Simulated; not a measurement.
# SrHfO3 (model cell, started as cubic perovskite with Hf in the octahedra): following an unstable mode, part 2 of 3

Wanted: the energy along a soft mode of SrHfO3 (model cell, started as cubic perovskite with Hf in the octahedra) and the structure at the end.

DFT PBEsol, scalar-relativistic, plane waves, PAW; PAW set soft_1.

So far, highest frequency on the path or at a solved wavevector (cm⁻¹): step 2 (phonons on a q mesh) 866. Also lowest frequency on the path (cm⁻¹): step 2 -176.

The structure was built from a prototype and need not be the compound's stable phase.

## 4. The mode frozen in, largest atomic shift 0.45 Å

The atoms are moved along the unstable eigenvector, the largest shift by 0.45 Å, with the cell fixed.

Input file input.yaml:

```yaml
crystal:
  lattice:
    - [4.1062838629, 4.1062838629, 0.0]
    - [4.1062838629, 0.0, 4.1062838629]
    - [4.1062838629, 0.0, -4.1062838629]
  atoms:
    - { symbol: Sr, position: [0.0, 0.5, 0.5] }
    - { symbol: Sr, position: [0.0, 0.0, 0.0] }
    - { symbol: Hf, position: [0.5, 0.25, 0.75] }
    - { symbol: Hf, position: [0.5, 0.75, 0.25] }
    - { symbol: O, position: [0.5, 0.4452059313, 0.4452059313] }
    - { symbol: O, position: [0.5, 0.0547940687, 0.0547940687] }
    - { symbol: O, position: [0.0, 0.0, 0.5] }
    - { symbol: O, position: [0.0, 0.5, 0.0] }
    - { symbol: O, position: [0.5, -0.0547940687, 0.5547940687] }
    - { symbol: O, position: [0.5, 0.5547940687, -0.0547940687] }
kpoints:
  mp_grid: { grid: [6, 6, 6] }
hamiltonian:
  xc: pbesol
  pseudopotentials: { kind: paw, paw: { folder: soft_1 }, xc_functional: pbe }
scf:
  occupations: { method: gaussian, width: 0.02 }
output:
  forces: true
  stress: true
  eigenvalues: true
```

Launch:

```
dft run input.yaml --threads 8 --pin off --max-ram 16384MiB --backend cpu --events-out ev --progress --plain --runs-dir out
```

Numbers of over 12 decimals in the logs are rounded to 6 here.

The log of the run:

```text
[...]
Crystal: 10 atoms, lattice volume = 138.477 Å³
Basis set: ecut = 420 eV, 2733 PW (Γ), exchange–correlation on 80×80×80 points (8 copies of the dense FFT grid, shifted against one another)
Bands: 65, of which v1, the nominal top of the filled ones, is band 54 counted from 1 (53 counted from 0)
Symmetry: 16 space group operations
[...]
k-points: 30 of 216
[...]
k-point 0: bands = [... 50 lower, 9.9523, 9.9689, 9.9730, 9.9730, 14.1005, 14.1005, 14.3538, 14.8646, ... 4 higher]
  k-point 1: bands = [... 50 lower, 9.8065, 9.8407, 9.8827, 9.9374, 14.3758, 14.3784, 14.6246, 15.2990, ... 4 higher]
  k-point 2: bands = [... 50 lower, 9.5730, 9.7319, 9.7417, 9.8336, 15.0136, 15.0901, 15.2279, 16.1503, ... 4 higher]
  k-point 29: bands = [... 50 lower, 9.2541, 9.8589, 9.8980, 9.8980, 14.7502, 15.9529, 15.9529, 16.4961, ... 4 higher]
[key lines of the parts left out:]
SCF converged after 11 iterations
Free energy (F): -41565.874504 eV
Fermi energy:    12.072070 eV
P = ⅓ Tr σ = -3.4454 GPa (-34.454 kbar)
```

The job ended after 4.5 s (8 threads of Intel Xeon at 2.70GHz, shared host; peak memory 0.82 GiB).

This step gave:

* pressure: -3.445 GPa
* gap on the k-mesh: 4.057 eV
* energy from the undistorted cell: -31.33 meV/atom

The energy, extrapolated to zero smearing, is -31.33 meV/atom against the undistorted cell.

The run ends at a pressure of -3.45 GPa, with forces up to 0.073 eV/Å.

## 5. Energy along the mode, all amplitudes (two of the runs are shown above)

An imaginary frequency means negative curvature, so the energy should fall and then rise again as anharmonic terms take over.

This step gave:

```
depth at the lowest point sampled  : 31.33 meV/atom
largest atomic shift at that point : 0.45 Å
```

Energy from the parent against largest atomic shift:

| largest atomic shift (Å) | energy from the parent (meV/atom) |
| --- | --- |
| 0.000 | 0 |
| 0.040 | -0.579 |
| 0.080 | -2.28 |
| 0.140 | -6.69 |
| 0.220 | -15.0 |
| 0.320 | -25.8 |
| 0.450 | -31.3 |
| 0.600 | -6.55 |

Displacement at unit largest shift by atom:

| atom | x (Å) | y (Å) | z (Å) | size |
| --- | --- | --- | --- | --- |
| Sr1 | 0.00 | 0.00 | 0.00 | 0.00 |
| Sr2 | 0.00 | 0.00 | 0.00 | 0.00 |
| Hf3 | 0.00 | 0.00 | 0.00 | 0.00 |
| Hf4 | 0.00 | 0.00 | 0.00 | 0.00 |
| O5 | -1.00 | 0.00 | 0.00 | 1.00 |
| O6 | 1.00 | 0.00 | 0.00 | 1.00 |
| O7 | 0.00 | 0.00 | 0.00 | 0.00 |
| O8 | 0.00 | 0.00 | 0.00 | 0.00 |
| O9 | 0.00 | 0.00 | -1.00 | 1.00 |
| O10 | 0.00 | 0.00 | 1.00 | 1.00 |

The lowest of the steps tried is at 0.45 Å, 31.3 meV/atom below the parent; the bottom of the well need not coincide with a step.

## 6. Relaxing from the distorted cell

Starting from the lowest point found, all atoms and the cell are let go, so that strain and other modes of the same symmetry can join in.

input.yaml, as its differences from that of step 4:

```diff
@@ -22,3 +22,3 @@
 scf:
-  occupations: { method: gaussian, width: 0.02 }
+  occupations: { method: fixed }
 output:
@@ -27 +27,6 @@
   eigenvalues: true
+relax:
+  adjacent_minimum: "off"
+  f_tol: 0.002
+  max_steps: 120
+  cell: { stress_tol: 0.03 }
```

The log of the run:

```text
[...]
Crystal: 10 atoms, lattice volume = 138.477 Å³
Basis set: ecut = 420 eV, 2733 PW (Γ), exchange–correlation on 80×80×80 points (8 copies of the dense FFT grid, shifted against one another)
Bands: 65, of which v1, the nominal top of the filled ones, is band 54 counted from 1 (53 counted from 0)
Symmetry: 16 space group operations
[...]
k-points: 30 of 216
[...]
SCF iter   1: F=—  HF=-41568.307808 eV  |F-HF|=—  |Δ(HF+E_count)|=         —  Δρ=9.24e-2  dr2=9.47e0  ethr=3.10e-3  ⟨swp⟩=5.2  Hψ=6716  notcnv=0  defer=217
[...]
SCF iter  11: F=-41565.874504 eV  HF=-41565.874504 eV  |F-HF|=2.24e-8  |Δ(HF+E_count)|=   1.06e-7  Δρ=4.91e-6  dr2=2.92e-8  ethr=9.26e-11  ⟨swp⟩=15.2  Hψ=12849  notcnv=0
SCF 1 converged in 11 iterations: F = -41565.874504 eV  dr2 = 2.92e-8
[...]
relax step   1: F+E_penalty+E_count = -41565.87450419 eV  Δ(F+E_penalty+E_count) = +0.000e0 eV  max|allowed force component| = 7.309e-2 eV/Å  Δτ_max = 0.0000 Å  P = -3.445 GPa  Ω = 138.477 Å³  (11 SCF iters, dr2 threshold 1.00e-7 eV, accepted)
Crystal: 10 atoms, lattice volume = 133.787 Å³
Basis set: ecut = 420 eV, 2661 PW (Γ), exchange–correlation on 80×80×80 points (8 copies of the dense FFT grid, shifted against one another)
[...]
iter 1 solved again at ethr=1.82e-5 eV; its pass at ethr=3.10e-3 eV (dr2=1.97e-2 eV) is discarded
[...]
SCF iter   7: F=-41565.944136 eV  HF=-41565.944136 eV  |F-HF|=7.20e-10  |Δ(HF+E_count)|=   3.55e-7  Δρ=1.68e-5  dr2=3.12e-7  ethr=5.91e-10  ⟨swp⟩=6.0  Hψ=8578  notcnv=0
SCF 2 converged in 7 iterations: F = -41565.944136 eV  dr2 = 3.12e-7
relax step   2: F+E_penalty+E_count = -41565.94413594 eV  Δ(F+E_penalty+E_count) = -6.963e-2 eV  max|allowed force component| = 1.050e-3 eV/Å  Δτ_max = 0.0255 Å  P = +1.852 GPa  Ω = 133.787 Å³  energy of the carried Pulay correction = +1.111e-2 eV  (7 SCF iters, dr2 threshold 1.00e-6 eV, accepted)
Crystal: 10 atoms, lattice volume = 135.105 Å³
Basis set: ecut = 420 eV, 2677 PW (Γ), exchange–correlation on 80×80×80 points (8 copies of the dense FFT grid, shifted against one another)
[...]
SCF iter   6: F=-41565.949719 eV  HF=-41565.949719 eV  |F-HF|=4.94e-8  |Δ(HF+E_count)|=   1.29e-6  Δρ=7.19e-6  dr2=5.31e-8  ethr=9.26e-10  ⟨swp⟩=6.5  Hψ=9056  notcnv=0
SCF 3 converged in 6 iterations: F = -41565.949719 eV  dr2 = 5.31e-8
relax step   3: F+E_penalty+E_count = -41565.94971891 eV  Δ(F+E_penalty+E_count) = -5.583e-3 eV  max|allowed force component| = 1.053e-2 eV/Å  Δτ_max = 0.0031 Å  P = +0.089 GPa  Ω = 135.105 Å³  energy of the carried Pulay correction = +7.946e-3 eV  (6 SCF iters, dr2 threshold 1.00e-6 eV, accepted)
[...]
relax step   4: F+E_penalty+E_count = -41565.94982911 eV  Δ(F+E_penalty+E_count) = -1.102e-4 eV  max|allowed force component| = 3.929e-3 eV/Å  Δτ_max = 0.0006 Å  P = -0.008 GPa  Ω = 135.170 Å³  energy of the carried Pulay correction = +7.790e-3 eV  (4 SCF iters, dr2 threshold 4.62e-7 eV, accepted)
[...]
relax step   5: F+E_penalty+E_count = -41565.94983722 eV  Δ(F+E_penalty+E_count) = -8.114e-6 eV  max|allowed force component| = 8.245e-4 eV/Å  Δτ_max = 0.0006 Å  P = -0.003 GPa  Ω = 135.171 Å³  energy of the carried Pulay correction = +7.788e-3 eV  (5 SCF iters, dr2 threshold 4.47e-9 eV, accepted)
[...]
relax step   6: F+E_penalty+E_count = -41565.94334673 eV  Δ(F+E_penalty+E_count) = +6.490e-3 eV  max|allowed force component| = 1.138e-3 eV/Å  Δτ_max = 0.0000 Å  P = -0.095 GPa  Ω = 135.171 Å³  stress off target by 1.33e-1 GPa  SCF on the basis re-selected at this cell (its energy is not comparable with the rows above)  (7 SCF iters)
[...]
relax step   7: F+E_penalty+E_count = -41565.94358230 eV  Δ(F+E_penalty+E_count) = -2.356e-4 eV  max|allowed force component| = 2.391e-4 eV/Å  Δτ_max = 0.0007 Å  P = -0.003 GPa  Ω = 135.089 Å³  energy of the carried Pulay correction = +1.952e-4 eV  (4 SCF iters, dr2 threshold 4.44e-8 eV, accepted)
[...]
SCF iter   1: F=—  HF=-41565.943441 eV  |F-HF|=—  |Δ(HF+E_count)|=         —  Δρ=6.13e-6  dr2=3.47e-8  ethr=9.33e-7  ⟨swp⟩=3.9  Hψ=12358  notcnv=0  defer=268
eigensolver tolerance schedule: the retry pair's looser diagonalisation over-reported the residual by 29044.52 of it (diagonalisation noise at an unbounded share of the residual, at the tolerance the schedule requests for it); recorded, not acted on — ethr = c·dr2/N_el stays at c = 1.0e-1
[...]
SCF iter   2: F=—  HF=-41565.943444 eV  |F-HF|=—  |Δ(HF+E_count)|=   3.00e-6  Δρ=3.95e-6  dr2=1.63e-8  ethr=3.21e-11  ⟨swp⟩=4.0  Hψ=6144  notcnv=0  defer=259
[...]
SCF iter   6: F=-41565.943444 eV  HF=-41565.943444 eV  |F-HF|=2.18e-11  |Δ(HF+E_count)|=  7.28e-12  Δρ=1.82e-7  dr2=2.90e-11  ethr=1.00e-12  ⟨swp⟩=17.2  Hψ=12371  notcnv=0
SCF 8 converged in 6 iterations: F = -41565.943444 eV  dr2 = 2.90e-11
relax step   8: F+E_penalty+E_count = -41565.94344375 eV  Δ(F+E_penalty+E_count) = +1.385e-4 eV  max|allowed force component| = 2.339e-4 eV/Å  Δτ_max = 0.0000 Å  P = -0.004 GPa  Ω = 135.089 Å³  stress off target by 5.79e-3 GPa  SCF on the basis re-selected at this cell (its energy is not comparable with the rows above)  (6 SCF iters)
[...]
SCF converged after 6 iterations
Free energy (F): -41565.943444 eV
[...]
Internal energy: -41565.943444 eV  (E = F + TS)
E sigma→0 (E₀):  -41565.943444 eV
Fermi energy:    10.374408 eV
[...]
--- Forces (eV/Å), atoms counted from 1 ---
  atom   1  Sr    -0.00000000    -0.00000000     0.00000000
  atom   2  Sr     0.00000000     0.00000000     0.00000000
  atom   3  Hf    -0.00000000    -0.00000000     0.00000000
  atom   4  Hf    -0.00000000    -0.00000000     0.00000000
  atom   5  O     -0.00023395    -0.00000000     0.00000000
  atom   6  O      0.00023395     0.00000000     0.00000000
  atom   7  O      0.00000000    -0.00000000     0.00000000
  atom   8  O      0.00000000     0.00000000    -0.00000000
  atom   9  O     -0.00000000     0.00000000    -0.00023395
  atom  10  O      0.00000000    -0.00000000     0.00023395
  max |Σ_I F_I| component: 8.67e-19 eV/Å
--- Stress (GPa, compression-positive) ---
       -0.005791      -0.000000      -0.000000
       -0.000000      -0.000816       0.000000
       -0.000000       0.000000      -0.005791
  P = ⅓ Tr σ = -0.0041 GPa (-0.041 kbar)
--- Band table (eV; the first three rows and the last of 30) ---
  k-point 0: bands = [... 50 lower, 10.2581, 10.3006, 10.3744, 10.3744, 14.4677, 14.4677, 14.8708, 15.3724, ... 7 higher]
  k-point 1: bands = [... 50 lower, 10.1525, 10.1861, 10.2371, 10.2625, 14.7444, 14.7445, 15.1513, 15.8080, ... 7 higher]
  k-point 2: bands = [... 50 lower, 9.8901, 10.0490, 10.1097, 10.2052, 15.3805, 15.4775, 15.7620, 16.5391, ... 7 higher]
  k-point 29: bands = [... 50 lower, 9.5665, 10.1799, 10.3143, 10.3143, 15.2441, 16.3317, 16.3317, 16.8612, ... 7 higher]
--- Relaxed structure (6 steps of the walk, 6 accepted, 2 SCFs on fresh bases) ---
  F+E_penalty+E_count = -41565.94344375 eV   max|allowed force component| = 2.339e-4 eV/Å   (the final SCF, on the basis selected at the relaxed cell)
  cell:  # Å, volume = 135.0887 Å³
    - [4.041067, 4.136156, 0]
    - [4.041067, 0, 4.041067]
    - [4.041067, 0, -4.041067]
  atoms:
    - { symbol: Sr, position: [0, 0.5, 0.5] }
    - { symbol: Sr, position: [0, 0, 0] }
    - { symbol: Hf, position: [0.500000, 0.250000, 0.75] }
    - { symbol: Hf, position: [0.500000, 0.75, 0.250000] }
    - { symbol: O, position: [0.500000, 0.442537, 0.442537] }
    - { symbol: O, position: [0.500000, 0.057463, 0.057463] }
    - { symbol: O, position: [0, 0.0, 0.5] }
    - { symbol: O, position: [0, 0.5, 0.0] }
    - { symbol: O, position: [0.500000, -0.057463, 0.557463] }
    - { symbol: O, position: [0.500000, 0.557463, -0.057463] }
```

Wall time 38 s (8 threads); peak memory 0.87 GiB; 4 min of CPU time.

Relaxation path:

| step | energy less that of the first step (eV) | largest force component (eV/Å) | pressure (GPa) | volume (Å³) |
| --- | --- | --- | --- | --- |
| 1 | 0.0000 | 0.0731 | -3.45 | 138.48 |
| 2 | -0.0696 | 0.0010 | 1.85 | 133.79 |
| 3 | -0.0752 | 0.0105 | 0.09 | 135.11 |
| 4 | -0.0753 | 0.0039 | -0.01 | 135.17 |
| 5 | -0.0753 | 0.0008 | 0.00 | 135.17 |
| 6* | -0.0688 | 0.0011 | -0.09 | 135.17 |
| 7 | -0.0691 | 0.0002 | 0.00 | 135.09 |
| 8* | -0.0689 | 0.0002 | 0.00 | 135.09 |

Relaxation steps marked * repeat the geometry before them on a plane-wave basis chosen anew for their cell, so energy and pressure can jump there.

The run keeps the 16 symmetry operations that it works with, so distortions that break them were not tested.

| conventional cell, symmetrised | before | after | change |
| --- | --- | --- | --- |
| a (Å) | 5.807 | 5.715 | -1.6 % |
| b (Å) | 5.807 | 5.715 | -1.6 % |
| c (Å) | 8.213 | 8.272 | +0.7 % |
| volume (Å³/atom) | 13.85 | 13.51 | -2.4 % |

The atoms that moved most (Å, as changes of fractional coordinates times the final cell):

| atom | dx | dy | dz | length |
| --- | --- | --- | --- | --- |
| O6 | 0.022 | 0.000 | 0.000 | 0.022 |
| O9 | 0.000 | 0.000 | -0.022 | 0.022 |
| O5 | -0.022 | 0.000 | 0.000 | 0.022 |
| O10 | 0.000 | 0.000 | 0.022 | 0.022 |

This step gave:

```yaml
pressure: -0.004133 GPa
gap_on_the_k_mesh: 4.093 eV
volume_per_atom: 13.51 Å³
```

The distorted start has space group I4/mcm; the relaxation ends in I4/mcm.

## 7. The new phase in its own primitive cell

The relaxed structure is symmetrised, reduced to its primitive cell and relaxed tightly, as its phonons need.

input.yaml, the sections that differ from step 6:

```yaml
crystal:
  lattice:
    - [-2.857465645, 2.857465645, 4.136156177]
    - [2.857465645, -2.857465645, 4.136156177]
    - [2.857465645, 2.857465645, -4.136156177]
  atoms:
    - { symbol: Sr, position: [0.25, 0.75, 0.5] }
    - { symbol: Sr, position: [0.75, 0.25, 0.5] }
    - { symbol: Hf, position: [0.0, 0.0, 0.0] }
    - { symbol: Hf, position: [0.5, 0.5, 0.0] }
    - { symbol: O, position: [0.3074625086, 0.8074625086, 0.1149250173] }
    - { symbol: O, position: [0.6925374914, 0.1925374914, 0.8850749827] }
    - { symbol: O, position: [0.25, 0.25, 0.0] }
    - { symbol: O, position: [0.75, 0.75, 0.0] }
    - { symbol: O, position: [0.1925374914, 0.3074625086, 0.5] }
    - { symbol: O, position: [0.8074625086, 0.6925374914, 0.5] }
relax:
  adjacent_minimum: "off"
  f_tol: 0.001
  max_steps: 60
  cell: { stress_tol: 0.01 }
# kpoints, hamiltonian, scf, output: as in step 6
```

The log of the run:

```text
[...]
Crystal: 10 atoms, lattice volume = 135.089 Å³
Basis set: ecut = 420 eV, 2677 PW (Γ), exchange–correlation on 80×80×80 points (8 copies of the dense FFT grid, shifted against one another)
Bands: 65, of which v1, the nominal top of the filled ones, is band 54 counted from 1 (53 counted from 0)
Symmetry: 16 space group operations
[...]
k-points: 30 of 216
[...]
- { symbol: Hf, position: [0.0, 0.0, 0.0] }
    - { symbol: Hf, position: [0.500000, 0.500000, 0.0] }
    - { symbol: O, position: [0.307463, 0.807462508625, 0.114925] }
    - { symbol: O, position: [0.692537, 0.192537491375, 0.885075] }
    - { symbol: O, position: [0.250000, 0.250000, 0.0] }
    - { symbol: O, position: [0.750000, 0.750000, 0.0] }
    - { symbol: O, position: [0.192537, 0.307462508625, 0.5] }
    - { symbol: O, position: [0.807462508625, 0.692537491375, 0.5] }
[key lines of the parts left out:]
SCF converged after 8 iterations
Free energy (F): -41565.943444 eV
Fermi energy:    10.374405 eV
P = ⅓ Tr σ = -0.0041 GPa (-0.041 kbar)
```

It took 8.9 s on 8 threads; peak memory 0.84 GiB; 56 s of CPU time.

Little changed from the start: no atom moved by 0.005 Å and no cell edge by 0.1 %.

This step gave:

- pressure: -0.004145 GPa
- direct gap on mesh: 4.093 eV

The largest force component left is 0.17 meV/Å and the pressure is -0.004 GPa, within the tolerances set. The cell now holds 13.51 Å³/atom.

(Continued in part 3 of 3.)

[Logs are printed without paths, hosts, clocks, repeated set-up lines and the standing remarks that a program may print on its own settings, such as how far it seeks lower states.]

[Hosts, paths, dates, database ids (printed as entryN), source tags and the programs' standing remarks are cut or masked in the printed files.]
